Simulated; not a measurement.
# 1T-TiS2 monolayer in a perpendicular field, part 2 of 2

What dipole does a perpendicular field induce in the 1T-TiS2 monolayer? A positive field points along +c.

Plane-wave DFT, PBE-D3(BJ), built-in PAW.

So far. Step 2 (Relaxing the slab): The lattice constant a goes from 3.410 to 3.370 Å.

## 3. Atoms held, field 0

A sawtooth potential applies the field, turning back in the middle of the vacuum. With the dipole correction the typed value is the field outside the slab. The induced dipole is small, so the SCF threshold is tight.

The cell differs from the one that the last finished run ended in (c 37.214 → 20.863 Å).

input.yaml

```yaml
crystal:
  lattice:
    - [3.3695370383, 0.0, 0.0]
    - [-1.6847685191, 2.9181046741, 0.0]
    - [0.0, 0.0, 20.863381886]
  atoms:
    - { symbol: S, position: [0.6666666667, 0.3333333333, 0.4313778106] }
    - { symbol: Ti, position: [0.0, 0.0, 0.5] }
    - { symbol: S, position: [0.3333333333, 0.6666666667, 0.5686221894] }
kpoints:
  mp_grid: { grid: [18, 18, 1] }
  band_path:
    path: [[0, 0, 0], [0.5, 0, 0], [0.33333333, 0.33333333, 0], [0, 0, 0]]
    npoints: 16
hamiltonian:
  xc: pbe
  dispersion: d3bj
scf:
  occupations: { method: fermi_dirac, width: 0.02585 }
  convergence: { dr2_threshold: 1.0e-10 }
efield:
  axis: 3
  dipole_correction: true
  ramp_position: 0.97
  ramp_width: 0.06
  amplitude: 0
output:
  dos: { projected: true, e_range: [-6, 5] }
  write_potential: true
  write_density: true
  volumetric_format: npy
  elf: true
```

On the command line:

```sh
dft run input.yaml --threads 2 --pin off --max-ram 3072MiB --backend cpu --events-out ev --progress --plain --runs-dir out
```

Numbers of over 12 decimals in the logs are rounded to 6 here.

Output:

```text
[...]
Crystal: 3 atoms, lattice volume = 205.143 Å³
Basis set: ecut = 420 eV, 4029 PW (Γ)
Bands: 16, of which v1, the nominal top of the filled ones, is band 12 counted from 1 (11 counted from 0)
Symmetry: 6 space group operations
k-points: 37 of 324 (time reversal used)
[...]
SCF iter   1: F=—  HF=-4308.514831 eV  |F-HF|=—  |Δ(HF+E_count)|=         —  Δρ=1.63e-3  dr2=1.16e-2  ethr=1.77e-3  p=0.000 e·Å  D=2.37e-14 V/Å  ΔV_dip=-0.00 eV  dr2_dipole=9.43e-9  V_vac-E_F(+/−)=5.75/5.75 eV  ⟨swp⟩=8.8  Hψ=3988  notcnv=0
efield: sawtooth ramp at fractional position 0.9700 (set: `efield.ramp_position`, or a place that a band, a saddle search or an elastic batch's reference lends), width 0.0600; the density the first Hamiltonian is built on has a dipole p = 0.000 e·Å; the dipole correction subtracts the counter field D = 2.37e-14 V/Å, which shifts the + side's vacuum level by -0.00 eV against the − side's; the planar-averaged density in the ramp window peaks in size at 1.4e-5 e/Å³
[...]
SCF iter   2: F=—  HF=-4308.524381 eV  |F-HF|=—  |Δ(HF+E_count)|=   9.55e-3  Δρ=4.08e-3  dr2=8.13e-2  ethr=4.82e-5  p=-0.000 e·Å  D=-4.82e-5 V/Å  ΔV_dip=0.00 eV  dr2_dipole=2.50e-7  V_vac-E_F(+/−)=5.90/5.90 eV  ⟨swp⟩=4.0  Hψ=1831  notcnv=0
[...]
SCF iter  10: F=-4308.514995 eV  HF=-4308.514995 eV  |F-HF|=1.73e-11  |Δ(HF+E_count)|=   1.09e-9  Δρ=9.05e-8  dr2=2.00e-11  ethr=1.00e-12  p=0.000 e·Å  D=3.94e-7 V/Å  ΔV_dip=-0.00 eV  dr2_dipole=2.55e-12  V_vac-E_F(+/−)=5.74/5.74 eV  ⟨swp⟩=1.5  Hψ=1807  notcnv=0
SCF 1 converged in 10 iterations: F = -4308.514995 eV  dr2 = 2.00e-11
[...]
NSCF: frozen V_eff on 49 k-points
efield: sawtooth ramp at fractional position 0.9700 (kept from the solve that this one continues, or follows in the run), width 0.0600; the density the first Hamiltonian is built on has a dipole p = 0.000 e·Å; the dipole correction subtracts the counter field D = 3.94e-7 V/Å, which shifts the + side's vacuum level by -0.00 eV against the − side's; the planar-averaged density in the ramp window peaks in size at 2.3e-6 e/Å³
WARN: The output density's exchange-correlation potential varies sharply where the density is thin. Do not read a vacuum level from v_tot or v_xc, or from such a field of the output density. On a cell that repeats whose density bears no net charge and no dipole along the vacuum's axis use v_es (v_loc + v_h of the components); under efield.dipole_correction with no amplitude use v_es + v_field, which holds any externa [...]
SCF converged after 10 iterations
Free energy (F): -4308.514995 eV
[...]
Internal energy: -4308.514118 eV  (E = F + TS)
E sigma→0 (E₀):  -4308.514556 eV
Entropy (-TS):   -0.000878 eV (-0.293 meV/atom)
Fermi energy:    -1.954654 eV
Dipole field:    D = -0.000002 V/Å  (p = -0.000002 e·Å, saw-weighted, corrected)
Work function:   Φ+ = 5.7424 eV   Φ− = 5.7424 eV
Levels:          The Fermi level and band energies are counted from a zero that moves with the ramp; work functions are not
[...]
--- Band table (eV; the first three rows and the last of 37) ---
  k-point 0: bands = [... 8 lower, -4.6712, -3.4651, -1.8542, -1.8542, -1.4681, -1.4681, -0.8956, 1.7351]
  k-point 1: bands = [... 8 lower, -4.6580, -3.3475, -2.2572, -2.1008, -1.3290, -1.2286, -0.8084, 1.5855]
  k-point 2: bands = [... 8 lower, -4.6226, -3.1307, -2.9557, -2.4531, -1.3056, -0.9010, -0.6086, 1.2694]
  k-point 36: bands = [... 8 lower, -6.0403, -4.6695, -4.4101, -4.4101, -0.7163, -0.2887, -0.2887, 1.3458]
```

It took 11 s on 2 threads of Arm Neoverse V2, shared host; peak memory 0.47 GiB; 21 s of CPU time.

The column dr2 measures how far the density is from self-consistency, as an energy; F and HF (Harris–Foulkes) agree once it is small.

This step gave:

```yaml
energy_at_zero_smearing: -4308.5146 eV
work_function_upper_face: 5.742 eV
dipole_along_the_normal: -1.96e-6 e·Å
```

Running mean over a fixed 2.8 Å (it still follows the layers) of the planar mean; the ramp of the sawtooth is left out. Table of electron's electrostatic potential energy less the Fermi level by z:

z (Å), electron's electrostatic potential energy less the Fermi level (eV) and a bar from the least value:
```
      3.0       5.74 ##############################
      3.5       5.74 ##############################
      4.0       5.74 ##############################
      4.5       5.74 ##############################
      5.0       5.74 ##############################
      5.5       5.74 ##############################
      6.0       5.71 ##############################
      6.5       5.59 ##############################
      7.0       5.00 ############################
      7.5       3.25 ########################
      8.0       0.99 ###################
      8.5      -1.20 ##############
      9.0      -3.72 ########
      9.5      -6.13 ###
     10.0      -7.21 
     10.5      -7.36 
     11.0      -7.07 #
     11.5      -5.56 ####
     12.0      -2.99 ##########
     12.5      -0.60 ###############
     13.0       1.62 #####################
     13.5       3.82 ##########################
     14.0       5.26 #############################
     14.5       5.65 ##############################
     15.0       5.72 ##############################
     15.5       5.74 ##############################
     16.0       5.74 ##############################
     16.5       5.74 ##############################
     17.0       5.74 ##############################
     17.5       5.74 ##############################
```

The density of states has structure finer than the step of the table below, so its rows give means over 0.25 eV, whole bins alone (the curve runs from -6 to 2.02 eV). Peaks (eV: height): -4.130: 10.1, -3.790: 5.04, -2.800: 17.2, -2.660: 9.78, -1.970: 6.44, 1.580: 12.3, 1.910: 10.4.

Density of states against energy, zero at the Fermi level; means over each step:

energy (eV), density of states (states/eV a cell) and a bar:
```
    -5.50        0.0 
    -5.25        0.6 ###
    -5.00        1.0 ####
    -4.75        1.3 ######
    -4.50        2.1 #########
    -4.25        4.3 ##################
    -4.00        3.3 ##############
    -3.75        2.2 #########
    -3.50        0.8 ###
    -3.25        2.8 ############
    -3.00        3.6 ###############
    -2.75        7.1 ##############################
    -2.50        3.3 ##############
    -2.25        1.8 #######
    -2.00        3.2 #############
    -1.75        2.3 ##########
    -1.50        2.8 ############
    -1.25        2.5 ##########
    -1.00        2.0 ########
    -0.75        0.6 ##
    -0.50        0.3 #
    -0.25        0.2 #
     0.00        0.4 ##
     0.25        1.4 ######
     0.50        2.0 #########
     0.75        2.9 ############
     1.00        1.6 #######
     1.25        1.9 ########
     1.50        5.5 #######################
     1.75        4.4 ###################
```

Projected DOS per atom over height of the atomic layer and energy from the Fermi level. Layers: S Ti S from below.

Ten even steps from '_' (0.00 states/eV) to '@' (4.35 states/eV), each cell a mean:
```
__@@__
..@@..
__::__
__++__
__::__
______
______
______
::__::
::__::
::__::
..__..
------
------
......
..__..
--..--
::..::
..__..
______
______
______
```
Columns: height of the atomic layer (Å) from 9 to 11.9; rows upwards: energy from the Fermi level (eV) from -5.96 to 1.96.

Electronic bands along the path, in eV, zero at the Fermi level:

```
  point  band 9  band 10  band 11  band 12  band 13  band 14  band 15  band 16
      Γ   -2.72    -1.51     0.10     0.10     0.49     0.49     1.06     3.69
halfway   -2.94    -2.58    -1.16    -1.11     0.37     1.55     1.76     2.98
      M   -2.92    -2.72    -1.97    -1.33     0.02     1.58     2.00     3.68
halfway   -2.99    -2.84    -2.39    -2.06     0.75     1.65     1.84     3.14
      K   -4.09    -2.71    -2.46    -2.46     1.24     1.67     1.67     3.30
halfway   -3.29    -2.46    -2.05    -1.12     0.81     1.32     1.90     2.88
      Γ   -2.72    -1.51     0.10     0.10     0.49     0.49     1.06     3.69
```

The electronic bands as a text plot (rows in eV, shown from -5.3 to 2.8 only):

```
    2.6 |                                        **
    2.3 |
    1.9 |           *****************          ********
    1.6 |      **********************************      *****
    1.3 |  ******                      ********  **************
    0.9 |****                       ***        ********     *****
    0.6 |**********               **                   **********
    0.3 |*         ******      ***                              *
   -0.1 | **             ******                                *
   -0.4 |  ****                                             ***
   -0.8 |   *  **                                         ***
   -1.1 |   *********                               *********
   -1.4 |***         ***********                 ***   ** ** ****
   -1.8 |      *        ****    **             **     *  *
   -2.1 |       *           **********      ***     ** **
   -2.4 |       ******             **********    ******
   -2.8 |*******   *  *****************************    **********
   -3.1 |   ***     * ******       **          ****   *     *
   -3.5 |      **    *               **      **    ***   ***
   -3.8 |        *******               *  ***      ******
   -4.1 |       *****   ****************************** ***
   -4.5 |   ****     ***              *** ******          *****
   -4.8 |***            *           **                         **
   -5.1 |                ***********
         Γ                   M           K                      Γ
```

Valence density in the ca plane at fractional y = 0.000, with atoms of Ti within 0.2 Å of it. It is the smooth field of the valence electrons, not physical close to the nuclei.

Values in units of 1e0 e/Å³, 5 rows by 16 columns, each cell a mean:
```
0.0 0.0 0.0 0.0 0.0 0.0 0.0 0.2 3.6 2.3 0.1 0.0 0.0 0.0 0.0 0.0
0.0 0.0 0.0 0.0 0.0 0.0 0.1 0.3 0.3 0.3 0.3 0.1 0.0 0.0 0.0 0.0
0.0 0.0 0.0 0.0 0.0 0.0 0.1 0.4 0.2 0.3 0.4 0.1 0.0 0.0 0.0 0.0
0.0 0.0 0.0 0.0 0.0 0.0 0.1 0.3 0.7 0.5 0.2 0.0 0.0 0.0 0.0 0.0
0.0 0.0 0.0 0.0 0.0 0.0 0.0 0.2 5.0 3.2 0.1 0.0 0.0 0.0 0.0 0.0
```
Columns run along c (16.0 Å, from fractional 0.08 to 0.85 of the cell), rows up along a (3.4 Å). Atoms in or near the plane, at fractional coordinates: Ti at (0.50, 0.00).

ELF in the ca plane at fractional y = 0.000, with atoms of Ti within 0.2 Å of it. It is the smooth field of the valence electrons, not physical close to the nuclei.

Ten even steps from '0' (0.00) to '9' (0.80), each cell a mean:
```
00000000000000000001114637411100000000000000
00000000000000000124432565235421000000000000
00000000000000002468874112488863100000000000
00000000000000013689997324899986310000000000
00000000000000014799998425899997410000000000
00000000000000013579986212699975210000000000
00000000000000001246752333357642000000000000
00000000000000000012213767312210000000000000
00000000000000000000005505400000000000000000
```
Columns run along c (16.0 Å, from fractional 0.08 to 0.85 of the cell), rows up along a (3.4 Å). Atoms in or near the plane, at fractional coordinates: Ti at (0.50, 0.00).

Electrostatic potential energy in the ca plane at fractional y = 0.000, with atoms of Ti within 0.2 Å of it. With pseudopotentials it is smooth inside the atoms' cores, unlike the true potential.

Values in eV, 5 rows by 16 columns, each cell a mean:
```
  4   4   4   4   4   4   3  -2 -27 -22   0   3   4   4   4   4
  4   4   4   4   4   4   2  -2  -7  -6  -2   3   4   4   4   4
  4   4   4   4   4   4   1  -5  -2  -2  -4   2   4   4   4   4
  4   4   4   4   4   4   2  -2 -13 -10  -1   3   4   4   4   4
  4   4   4   4   4   4   3  -3 -29 -24   0   3   4   4   4   4
```
Columns run along c (16.0 Å, from fractional 0.08 to 0.85 of the cell; values clipped at the 3rd and 97th percentile), rows up along a (3.4 Å). Atoms in or near the plane, at fractional coordinates: Ti at (0.50, 0.00).

The work function of the upper face is 5.74 eV.

## 4. Atoms held, field 0.1 V/Å

Edit input.yaml of step 3 so:

```diff
@@ -25,5 +25,4 @@
   ramp_width: 0.06
-  amplitude: 0
+  amplitude: 0.1
 output:
-  dos: { projected: true, e_range: [-6, 5] }
   write_potential: true
@@ -31,2 +30 @@
   volumetric_format: npy
-  elf: true
```

Output:

```text
[...]
Crystal: 3 atoms, lattice volume = 205.143 Å³
Basis set: ecut = 420 eV, 4029 PW (Γ)
Bands: 16, of which v1, the nominal top of the filled ones, is band 12 counted from 1 (11 counted from 0)
Symmetry: 6 space group operations
k-points: 37 of 324 (time reversal used)
[...]
--- Band table (eV; the first three rows and the last of 37) ---
  k-point 0: bands = [... 8 lower, -4.6716, -3.4655, -1.8546, -1.8546, -1.4685, -1.4685, -0.8960, 1.7347]
  k-point 1: bands = [... 8 lower, -4.6584, -3.3479, -2.2576, -2.1012, -1.3293, -1.2289, -0.8088, 1.5851]
  k-point 2: bands = [... 8 lower, -4.6229, -3.1311, -2.9560, -2.4535, -1.3059, -0.9013, -0.6090, 1.2689]
  k-point 36: bands = [... 8 lower, -6.0407, -4.6699, -4.4200, -4.4009, -0.7167, -0.2896, -0.2885, 1.3427]
[key lines of the parts left out:]
SCF converged after 12 iterations
Free energy (F): -4308.516312 eV
Fermi energy:    -1.954986 eV
Dipole field:    D = 0.023223 V/Å  (p = 0.026328 e·Å, saw-weighted, corrected)
```

The job ended after 12 s (2 threads; peak memory 0.44 GiB; 23 s of CPU time).

The dipole is 0.0263 e·Å.

## 5. Atoms held, field -0.1 V/Å

Edit input.yaml of step 4 so:

```diff
@@ -25,3 +25,3 @@
   ramp_width: 0.06
-  amplitude: 0.1
+  amplitude: -0.1
 output:
```

Output:

```text
[...]
Crystal: 3 atoms, lattice volume = 205.143 Å³
Basis set: ecut = 420 eV, 4029 PW (Γ)
Bands: 16, of which v1, the nominal top of the filled ones, is band 12 counted from 1 (11 counted from 0)
Symmetry: 6 space group operations
k-points: 37 of 324 (time reversal used)
[...]
--- Band table (eV; the first three rows and the last of 37) ---
  k-point 0: bands = [... 8 lower, -4.6716, -3.4655, -1.8546, -1.8546, -1.4685, -1.4685, -0.8960, 1.7347]
  k-point 1: bands = [... 8 lower, -4.6584, -3.3479, -2.2576, -2.1012, -1.3293, -1.2289, -0.8088, 1.5851]
  k-point 2: bands = [... 8 lower, -4.6229, -3.1311, -2.9560, -2.4535, -1.3059, -0.9013, -0.6090, 1.2689]
  k-point 36: bands = [... 8 lower, -6.0407, -4.6699, -4.4200, -4.4009, -0.7167, -0.2896, -0.2885, 1.3427]
[key lines of the parts left out:]
SCF converged after 12 iterations
Free energy (F): -4308.516312 eV
Fermi energy:    -1.954987 eV
Dipole field:    D = -0.023223 V/Å  (p = -0.026328 e·Å, saw-weighted, corrected)
```

Run time: 12 s. Hardware: 2 threads; peak memory 0.45 GiB; 22 s of CPU time.

The dipole is -0.0263 e·Å.

## 6. Response, atoms held

This step: plane-wave DFT, PBE-D3(BJ), built-in PAW; response to a field along the normal, atoms held.

The dipoles give the slope, and the difference of two potentials shows where the field is screened.

Numbers from this step:

- equivalent conductor thickness p/(ε₀AE): 4.845 Å
- distance between the outer atoms: 2.863 Å

The dipole of the cell by applied field:

```csv
applied field (V/Å),dipole of the cell (e·Å)
-0.1000,-0.0263
0.0000,-2.0e-6
0.1000,0.0263
```

Local field over the applied field, running mean. From the potentials at -0.1 and 0.1 V/Å; running mean over 2.5 Å. Table of local field over applied field by z:

| z (Å) | local field over applied field |
| --- | --- |
| 4.06 | 1.000 |
| 4.35 | 0.999 |
| 4.78 | 0.999 |
| 5.07 | 0.997 |
| 5.51 | 0.992 |
| 5.80 | 0.984 |
| 6.09 | 0.971 |
| 6.52 | 0.929 |
| 6.81 | 0.879 |
| 7.10 | 0.806 |
| 7.53 | 0.663 |
| 7.82 | 0.560 |
| 8.26 | 0.402 |
| 8.55 | 0.300 |
| 8.84 | 0.210 |
| 9.27 | 0.111 |
| 9.56 | 0.0724 |
| 9.85 | 0.0503 |
| 10.29 | 0.0357 |
| 10.58 | 0.0357 |
| 11.01 | 0.0503 |
| 11.30 | 0.0724 |
| 11.59 | 0.111 |
| 12.03 | 0.210 |
| 12.32 | 0.300 |
| 12.61 | 0.402 |
| 13.04 | 0.560 |
| 13.33 | 0.663 |
| 13.76 | 0.806 |
| 14.05 | 0.879 |
| 14.34 | 0.929 |
| 14.78 | 0.971 |
| 15.07 | 0.984 |
| 15.36 | 0.992 |
| 15.79 | 0.997 |
| 16.08 | 0.999 |
| 16.52 | 0.999 |
| 16.81 | 1.000 |

Electrons, planar mean, per unit field. The induced electron density by z:

z (Å), induced electron density (e/Å³ per V/Å) and a bar from the least value:
```
     4.06    0.00000 ###############
     4.35    0.00000 ###############
     4.78    0.00001 ###############
     5.07    0.00001 ###############
     5.51    0.00003 ###############
     5.80    0.00007 ###############
     6.09    0.00013 ################
     6.52    0.00034 ################
     6.81    0.00062 #################
     7.10    0.00109 ###################
     7.53    0.00234 #########################
     7.82    0.00338 #############################
     8.26    0.00370 ##############################
     8.55    0.00227 ########################
     8.84    0.00074 ##################
     9.27    0.00074 ##################
     9.56    0.00033 ################
     9.85   -0.00057 #############
    10.29   -0.00030 ##############
    10.58    0.00030 ################
    11.01    0.00057 #################
    11.30   -0.00033 ##############
    11.59   -0.00074 ############
    12.03   -0.00074 ############
    12.32   -0.00227 ######
    12.61   -0.00370 
    13.04   -0.00338 #
    13.33   -0.00235 #####
    13.76   -0.00109 ###########
    14.05   -0.00062 #############
    14.34   -0.00034 ##############
    14.78   -0.00013 ##############
    15.07   -0.00007 ###############
    15.36   -0.00003 ###############
    15.79   -0.00001 ###############
    16.08   -0.00001 ###############
    16.52    0.00000 ###############
    16.81    0.00000 ###############
```

By hand: between -0.1 and 0.1 V/Å the dipole changes by 0.05266 e·Å, a slope of 0.2633 e·Å²/V. A perfect conductor of thickness t has p = ε₀AEt, so t = 180.95 × 0.2633 / 9.833 = 4.85 Å (e/ε₀ = 180.95 V·Å, A in Å²).

The induced dipole is that of a conductor 4.85 Å thick.

## 7. Summary of results

```json
{
 "gap without field": "none",
 "work function, upper face": "5.74 eV",
 "equivalent conductor thickness, atoms held": "4.85 Å"
}
```

**Reading.** The induced dipole equals that of a perfect conductor 4.85 Å thick, while the outer atoms lie 2.86 Å apart. There is no gap over 0.03 eV, with or without the field. The main runs have no spin polarisation; a magnetic state could lie lower and would change these results.

[Logs are printed without paths, hosts, clocks, repeated set-up lines and the standing remarks that a program may print on its own settings, such as how far it seeks lower states.]

[Hosts, paths, dates, database ids (printed as entryN), source tags and the programs' standing remarks are cut or masked in the printed files.]

[Maps of the electrostatic potential energy from the program leave out the sawtooth potential of an applied field or a dipole correction, so their vacuum need not be flat; planar profiles and work functions include it.]

[The density of states shown here was stored with 400 of the rows of the run's finer table, so its peaks can read low, often by over a quarter, or be missed, and its means over a window can be off by a tenth or more.]
